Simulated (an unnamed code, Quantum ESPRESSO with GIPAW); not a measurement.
# Solid-state NMR of Na3ScCl6 by GIPAW

Aim: the magnetic shielding tensor of every site in Na3ScCl6 and the field gradients at its nuclei.

Main program and level: Quantum ESPRESSO with GIPAW 8.0dev (patched build); DFT, PBEsol, plane-wave PAW (pslibrary 1.0.0 recipes), scalar-relativistic, GIPAW; a patched development version of the program.

### 1. Set-up

Symmetry: Fm-3m, No. 225, cubic system. Conventional cell: a = 10.334 Å, b = 10.334 Å, c = 10.334 Å, α = 90.00°, β = 90.00°, γ = 90.00°. Nearest to Sc lie 6 Cl at 2.47 Å. Cl has 1 Sc at 2.47 Å and 1 Na at 2.70 Å nearest. Nearest to Na lie 6 Cl at 2.70 Å. Na has 12 Cl at 3.66 Å nearest. Farther neighbours and most contacts between anions are not listed.

The cell is a computed entry of the Materials Project; it need not be the form that is stable at ambient conditions.

This structure had its atoms relaxed beforehand (DFT, PBEsol, plane-wave PAW, default files (PAW set soft_2), scalar-relativistic, the unnamed code), starting from the database entry, since shieldings follow bond lengths closely.

### 2. Self-consistent run

The shielding is a linear response of the occupied states, which this run provides. It is converged far beyond what an energy needs, since the response uses the wavefunctions themselves. No empty states are asked for: the response is solved without them. The mesh has a spacing of 0.36 Å⁻¹ at most. The PAW files were made with ld1.x from the pslibrary 1.0.0 recipes, with GIPAW reconstruction switched on.

scf.in

```
&control
  calculation = 'scf'
  prefix = 'x'
  outdir = './tmp/'
  pseudo_dir = './'
/
&system
  ibrav = 0
  nat = 10
  ntyp = 3
  ecutwfc = 75
  ecutrho = 450
  nbnd = 40
/
&electrons
  conv_thr = 1.0d-10
  mixing_beta = 0.7
  electron_maxstep = 100
/
ATOMIC_SPECIES
  Sc 44.956 Sc.pbesol-spn-kjpaw_psl.1.0.0-gipaw.UPF
  Cl 35.450 Cl.pbesol-n-kjpaw_psl.1.0.0-gipaw.UPF
  Na 22.990 Na.pbesol-spn-kjpaw_psl.1.0.0-gipaw.UPF
CELL_PARAMETERS angstrom
  0.00000000 5.16691600 5.16691600
  5.16691600 0.00000000 5.16691600
  5.16691600 5.16691600 0.00000000
ATOMIC_POSITIONS crystal
  Sc 0.00000000 0.00000000 -0.00000000
  Cl 0.76137109 0.76137109 0.23862891
  Cl 0.76137109 0.23862891 0.76137109
  Cl 0.23862891 0.76137109 0.23862891
  Cl 0.23862891 0.76137109 0.76137109
  Cl 0.23862891 0.23862891 0.76137109
  Cl 0.76137109 0.23862891 0.23862891
  Na 0.50000000 0.50000000 0.50000000
  Na 0.25000000 0.25000000 0.25000000
  Na 0.75000000 0.75000000 0.75000000
K_POINTS automatic
  3 3 3 0 0 0
```

Launch:

```console
> mpirun -np 4 pw.x -nk 4 -in scf.in > scf.out
```

The log of the run:

```text
using ibrav=0 with symmetry is DISCOURAGED, use correct ibrav instead

     bravais-lattice index     =            0
     lattice parameter (alat)  =      13.8085  a.u.
     unit-cell volume          =    1861.7476 (a.u.)^3
     number of atoms/cell      =           10
     number of atomic types    =            3
     number of electrons       =        80.00
     number of Kohn-Sham states=           40
     kinetic-energy cutoff     =      75.0000  Ry
     charge density cutoff     =     450.0000  Ry
     scf convergence threshold =      1.0E-10
     mixing beta               =       0.7000
     number of iterations used =            8  plain     mixing
     Exchange-correlation= SLA-PW-PSX-PSC
                           (   1   4  10   8   0   0   0)
[...]
Sc               11.00    44.95600     Sc( 1.00)
     Cl                7.00    35.45000     Cl( 1.00)
     Na                9.00    22.99000     Na( 1.00)

     48 Sym. Ops., with inversion, found
[...]
number of k points=     4
[...]
Dense  grid:   300173 G-vectors     FFT dimensions: (  96,  96,  96)

     Smooth grid:   163041 G-vectors     FFT dimensions: (  80,  80,  80)

     Check: negative core charge=   -0.000002

     Initial potential from superposition of free atoms

     starting charge      79.9783, renormalised to      80.0000
     Starting wfcs are   49 randomized atomic wfcs

     Self-consistent Calculation

     iteration #  1     ecut=    75.00 Ry     beta= 0.70
     Davidson diagonalization with overlap
     ethr =  1.00E-02,  avg # of iterations =  1.0

     Threshold (ethr) on eigenvalues was too large:
     Diagonalizing with lowered threshold

     Davidson diagonalization with overlap
     ethr =  5.19E-04,  avg # of iterations =  3.0

     total energy              =    -949.23093847 Ry
     estimated scf accuracy    <       0.35286743 Ry

     iteration #  2     ecut=    75.00 Ry     beta= 0.70
     Davidson diagonalization with overlap
     ethr =  4.41E-04,  avg # of iterations =  6.2

     total energy              =    -949.33085316 Ry
     estimated scf accuracy    <       0.12666402 Ry

     iteration #  3     ecut=    75.00 Ry     beta= 0.70
[...]
total energy              =    -949.35651999 Ry
     estimated scf accuracy    <       0.00566920 Ry

[...]
total energy              =    -949.36208230 Ry
[...]
iteration # 22     ecut=    75.00 Ry     beta= 0.70
     Davidson diagonalization with overlap
     ethr =  5.17E-13,  avg # of iterations =  9.5

     total energy              =    -949.36208230 Ry
     estimated scf accuracy    <          3.1E-10 Ry

     iteration # 23     ecut=    75.00 Ry     beta= 0.70
     Davidson diagonalization with overlap
     ethr =  3.91E-13,  avg # of iterations =  7.0

     End of self-consistent calculation
     [one-electron energies left out]

!    total energy              =    -949.36208230 Ry
     total all-electron energy =     -8030.023228 Ry
     estimated scf accuracy    <          1.2E-12 Ry

     The total energy is the sum of the following terms:
     one-electron contribution =    -356.37901096 Ry
     hartree contribution      =     204.47089258 Ry
     xc contribution           =    -124.96519865 Ry
     ewald contribution        =    -306.31176894 Ry
     one-center paw contrib.   =    -366.17699633 Ry

     convergence has been achieved in  23 iterations
[...]
JOB DONE.
```

Elapsed: 2 min, on 4 MPI ranks of Arm Neoverse V1, shared host; peak memory 2 GiB; 8 min of CPU time.

It converged in 23 cycles to an estimated accuracy of 1e-12 Ry, on 4 irreducible k-points.

### 3. Shieldings

The job finds the current that a weak uniform field induces (applied as a long wave, q_gipaw) and the field that this current makes at each nucleus. On atoms with p or d valence electrons much of the paramagnetic part arises close to the nucleus, where the PAW partial waves rebuild the true states. pawproj makes the reconstruction use the PAW data sets' own projectors.

nmr.in

```
&inputgipaw
  job = 'nmr'
  prefix = 'x'
  tmp_dir = './tmp/'
  restart_mode = 'from_scratch'
  verbosity = 'low'
  q_gipaw = 0.01
  spline_ps = .true.
  conv_threshold = 1.0d-11
  use_nmr_macroscopic_shape = .false.
  pawproj(1) = .true.
  pawproj(2) = .true.
  pawproj(3) = .true.
/
```

Launch:

```console
> mpirun -np 4 gipaw.x -in nmr.in > nmr.out
```

The log of the run:

```text
[banner, memory and clock lines left out]
[a note of our patched build left out]

     Parallelizing q-star over 1 images

     IMPORTANT: XC functional enforced from input :
     Exchange-correlation= PBESOL
                           (   1   4  10   8   0   0   0)
     Any further DFT definition will be discarded
     Please, verify this is what you really want

     Check: negative core charge=   -0.000002
[...]
alpha_pv=    101.3961 eV

     spline_ps is .false., expect some extrapolation errors

     q-space interpolation up to    90.00 Rydberg

     GIPAW job: nmr
     NMR macroscopic correction: no
[...]
Computing the magnetic susceptibility     isolve=0    ethr=  0.1000E-10
     Starting from scratch
     k-point #    1 of     4      pool #  1    cpu time:       2.6
[...]
End of magnetic susceptibility calculation

     f-sum rule (1st term):
           -76.4229         -0.0000          0.0000
            -0.0000        -76.4229         -0.0000
             0.0000         -0.0000        -76.4229

     f-sum rule (2nd term):
            -2.3531          0.0000         -0.0000
            -0.0000         -2.3531         -0.0000
            -0.0000          0.0000         -2.3531

     f-sum rule (should be   -78.7425):
           -78.7760         -0.0000         -0.0000
            -0.0000        -78.7760         -0.0000
             0.0000         -0.0000        -78.7760

[... susceptibilities left out ...]
     Contributions to the NMR chemical shifts: -------------------------------

     Macroscopic shape contribution in ppm:                    0.00
             0.0000          0.0000          0.0000
             0.0000          0.0000          0.0000
             0.0000          0.0000          0.0000

     Core contribution in ppm:

     Atom  1  Sc  pos: (  0.000000  0.000000  0.000000)  core sigma:        1336.06
     Atom  2  Cl  pos: (  0.707107  0.707107  1.076741)  core sigma:        1049.87
     Atom  3  Cl  pos: (  0.707107  1.076741  0.707107)  core sigma:        1049.87
     Atom  4  Cl  pos: (  0.707107  0.337472  0.707107)  core sigma:        1049.87
     Atom  5  Cl  pos: (  1.076741  0.707107  0.707107)  core sigma:        1049.87
     Atom  6  Cl  pos: (  0.707107  0.707107  0.337472)  core sigma:        1049.87
     Atom  7  Cl  pos: (  0.337472  0.707107  0.707107)  core sigma:        1049.87
     Atom  8  Na  pos: (  0.707107  0.707107  0.707107)  core sigma:         376.66
     Atom  9  Na  pos: (  0.353553  0.353553  0.353553)  core sigma:         376.66
     Atom 10  Na  pos: (  1.060660  1.060660  1.060660)  core sigma:         376.66

     Bare contribution in ppm:

     Atom  1  Sc  pos: (  0.000000  0.000000  0.000000)  bare sigma:         -91.91
[...]
Atom  2  Cl  pos: (  0.707107  0.707107  1.076741)  bare sigma:          55.91
[...]
Atom  3  Cl  pos: (  0.707107  1.076741  0.707107)  bare sigma:          55.91
[...]
Atom  4  Cl  pos: (  0.707107  0.337472  0.707107)  bare sigma:          55.91
[...]
Atom  5  Cl  pos: (  1.076741  0.707107  0.707107)  bare sigma:          55.91
[...]
Atom  6  Cl  pos: (  0.707107  0.707107  0.337472)  bare sigma:          55.91
[...]
Atom  7  Cl  pos: (  0.337472  0.707107  0.707107)  bare sigma:          55.91
[...]
Atom  8  Na  pos: (  0.707107  0.707107  0.707107)  bare sigma:         127.00
[...]
Atom  9  Na  pos: (  0.353553  0.353553  0.353553)  bare sigma:         131.25
[...]
Atom 10  Na  pos: (  1.060660  1.060660  1.060660)  bare sigma:         131.25
[...]
Diamagnetic contribution in ppm:

     Atom  1  Sc  pos: (  0.000000  0.000000  0.000000)  dia sigma:          -9.25
[...]
Atom  2  Cl  pos: (  0.707107  0.707107  1.076741)  dia sigma:          -7.97
[...]
Atom  3  Cl  pos: (  0.707107  1.076741  0.707107)  dia sigma:          -7.97
[...]
Atom  4  Cl  pos: (  0.707107  0.337472  0.707107)  dia sigma:          -7.97
[...]
Atom  5  Cl  pos: (  1.076741  0.707107  0.707107)  dia sigma:          -7.97
[...]
Atom  6  Cl  pos: (  0.707107  0.707107  0.337472)  dia sigma:          -7.97
[...]
Atom  7  Cl  pos: (  0.337472  0.707107  0.707107)  dia sigma:          -7.97
[...]
Atom  8  Na  pos: (  0.707107  0.707107  0.707107)  dia sigma:         108.12
[...]
Atom  9  Na  pos: (  0.353553  0.353553  0.353553)  dia sigma:         108.29
[...]
Atom 10  Na  pos: (  1.060660  1.060660  1.060660)  dia sigma:         108.29
[...]
Paramagnetic contribution in ppm:

     Atom  1  Sc  pos: (  0.000000  0.000000  0.000000)  para sigma:        -432.29
[...]
Atom  2  Cl  pos: (  0.707107  0.707107  1.076741)  para sigma:        -604.96
[...]
Atom  3  Cl  pos: (  0.707107  1.076741  0.707107)  para sigma:        -604.96
[...]
Atom  4  Cl  pos: (  0.707107  0.337472  0.707107)  para sigma:        -604.96
[...]
Atom  5  Cl  pos: (  1.076741  0.707107  0.707107)  para sigma:        -604.96
[...]
Atom  6  Cl  pos: (  0.707107  0.707107  0.337472)  para sigma:        -604.96
[...]
Atom  7  Cl  pos: (  0.337472  0.707107  0.707107)  para sigma:        -604.96
[...]
Atom  8  Na  pos: (  0.707107  0.707107  0.707107)  para sigma:         582.97
[...]
Atom  9  Na  pos: (  0.353553  0.353553  0.353553)  para sigma:         643.16
[...]
Atom 10  Na  pos: (  1.060660  1.060660  1.060660)  para sigma:         643.16
[...]
Paramagnetic US occ-occ contribution in ppm:

     Atom  1  Sc  pos: (  0.000000  0.000000  0.000000)  para_oo sigma:          -2.29
[...]
Atom  2  Cl  pos: (  0.707107  0.707107  1.076741)  para_oo sigma:           2.72
[...]
Atom  3  Cl  pos: (  0.707107  1.076741  0.707107)  para_oo sigma:           2.72
[...]
Atom  4  Cl  pos: (  0.707107  0.337472  0.707107)  para_oo sigma:           2.72
[...]
Atom  5  Cl  pos: (  1.076741  0.707107  0.707107)  para_oo sigma:           2.72
[...]
Atom  6  Cl  pos: (  0.707107  0.707107  0.337472)  para_oo sigma:           2.72
[...]
Atom  7  Cl  pos: (  0.337472  0.707107  0.707107)  para_oo sigma:           2.72
[...]
Atom  8  Na  pos: (  0.707107  0.707107  0.707107)  para_oo sigma:          -2.09
[...]
Atom  9  Na  pos: (  0.353553  0.353553  0.353553)  para_oo sigma:          -1.80
[...]
Atom 10  Na  pos: (  1.060660  1.060660  1.060660)  para_oo sigma:          -1.80
[...]
Paramagnetic US L_R Q_R contribution in ppm:

     Atom  1  Sc  pos: (  0.000000  0.000000  0.000000)  para_lq sigma:        -359.25
[...]
Atom  2  Cl  pos: (  0.707107  0.707107  1.076741)  para_lq sigma:         147.14
[...]
Atom  3  Cl  pos: (  0.707107  1.076741  0.707107)  para_lq sigma:         147.14
[...]
Atom  4  Cl  pos: (  0.707107  0.337472  0.707107)  para_lq sigma:         147.14
[...]
Atom  5  Cl  pos: (  1.076741  0.707107  0.707107)  para_lq sigma:         147.14
[...]
Atom  6  Cl  pos: (  0.707107  0.707107  0.337472)  para_lq sigma:         147.14
[...]
Atom  7  Cl  pos: (  0.337472  0.707107  0.707107)  para_lq sigma:         147.14
[...]
Atom  8  Na  pos: (  0.707107  0.707107  0.707107)  para_lq sigma:        -658.36
[...]
Atom  9  Na  pos: (  0.353553  0.353553  0.353553)  para_lq sigma:        -657.51
[...]
Atom 10  Na  pos: (  1.060660  1.060660  1.060660)  para_lq sigma:        -657.51
[...]
Total NMR chemical shifts in ppm: ---------------------------------------
     (adopting the Simpson convention for anisotropy and asymmetry)-----------

     Atom  1  Sc  pos: (  0.000000  0.000000  0.000000)  Total sigma:         441.07
           441.0667          0.0000         -0.0000
             0.0000        441.0667         -0.0000
            -0.0000         -0.0000        441.0667

     Sc      1    anisotropy:     -0.00    eta:    0.0000
[...]
Atom  2  Cl  pos: (  0.707107  0.707107  1.076741)  Total sigma:         642.70
           526.6586          0.0000         -0.0000
             0.0000        526.6586         -0.0000
            -0.0000          0.0000        874.7845

     Cl      2    anisotropy:    348.13    eta:    0.0000
[...]
Atom  3  Cl  pos: (  0.707107  1.076741  0.707107)  Total sigma:         642.70
[... its tensor is left out ...]
     Atom  4  Cl  pos: (  0.707107  0.337472  0.707107)  Total sigma:         642.70
[... its tensor is left out ...]
     Atom  5  Cl  pos: (  1.076741  0.707107  0.707107)  Total sigma:         642.70
[... its tensor is left out ...]
     Atom  6  Cl  pos: (  0.707107  0.707107  0.337472)  Total sigma:         642.70
[... its tensor is left out ...]
     Atom  7  Cl  pos: (  0.337472  0.707107  0.707107)  Total sigma:         642.70
[... its tensor is left out ...]
     Atom  8  Na  pos: (  0.707107  0.707107  0.707107)  Total sigma:         534.31
           534.3069         -0.0000          0.0000
            -0.0000        534.3069          0.0000
             0.0000          0.0000        534.3069

     Na      8    anisotropy:      0.00    eta:    0.0000
[...]
Atom  9  Na  pos: (  0.353553  0.353553  0.353553)  Total sigma:         600.05
           600.0472         -0.0000         -0.0000
            -0.0000        600.0472         -0.0000
             0.0000         -0.0000        600.0472

     Na      9    anisotropy:     -0.00    eta:    0.0000
[...]
Atom 10  Na  pos: (  1.060660  1.060660  1.060660)  Total sigma:         600.05
[... its tensor is left out ...]
```

Wall time 17 min (4 MPI ranks); peak memory 1.2 GiB; 66 min of CPU time.

The f-sum rule is met to 0.033 of 78.7 (0.04 %). Converged shieldings require that this miss be small, but a small miss does not prove them.

From the symmetric part of each tensor, with principal values σ11 ≤ σ22 ≤ σ33: σ_iso is their mean, the span is σ33 − σ11 and the skew 3(σ_iso − σ22)/span. (gipaw.x prints an anisotropy in another convention.)

| site | atom no. | atoms in cell | σ_iso (ppm) | span (ppm) | skew |
| --- | --- | --- | --- | --- | --- |
| Sc | 1 | 1 | 441 | 0 | - |
| Cl | 2 | 6 | 642.7 | 348.1 | 1.00 |
| Na(1) | 8 | 1 | 534.3 | 0.0 | - |
| Na(2) | 9 | 2 | 600.0 | 0.0 | - |

The macroscopic shape term is switched off. For a spherical sample the valence susceptibility of this run would add about 7 ppm to every site, a rough estimate, since the susceptibility converges slowly and lacks part of the PAW terms. Differences within the crystal don't depend on it, but shieldings of different compounds can't be compared to better than a few ppm without it.

Sc, Na(1) and Na(2) sit on cubic site symmetry, where the tensor must be isotropic. An axis of order three or more runs through Cl, so two principal values coincide and the skew is ±1. In this run the largest span is that of Cl (site symmetry 4mm), with principal values 526.7, 526.7 and 874.8 ppm.

How the isotropic values are made up (ppm). The core part is that of the free atom's core; bare is the current of the smooth valence states; the last two are what the PAW spheres add to the diamagnetic and the paramagnetic current:

| site | core | bare | reconstruction, dia | reconstruction, para |
| --- | --- | --- | --- | --- |
| Sc | 1336.1 | -91.9 | -9.3 | -793.8 |
| Cl | 1049.9 | 55.9 | -8.0 | -455.1 |
| Na(1) | 376.7 | 127.0 | 108.1 | -77.5 |
| Na(2) | 376.7 | 131.2 | 108.3 | -16.2 |

(Continued in part 2 of 2.)

[Banner, clock, file and message-heading lines were taken out of the pw.x and gipaw.x logs.]

[Logs are printed without paths, hosts, clocks, repeated set-up lines and the standing remarks that a program may print on its own settings, such as how far it seeks lower states.]

[Hosts, paths, dates, database ids (printed as entryN), source tags and the programs' standing remarks are cut or masked in the printed files.]

[Where no reference line passes its bar on scatter, no shift is given, so a measured shift of this compound may stand uncompared.]
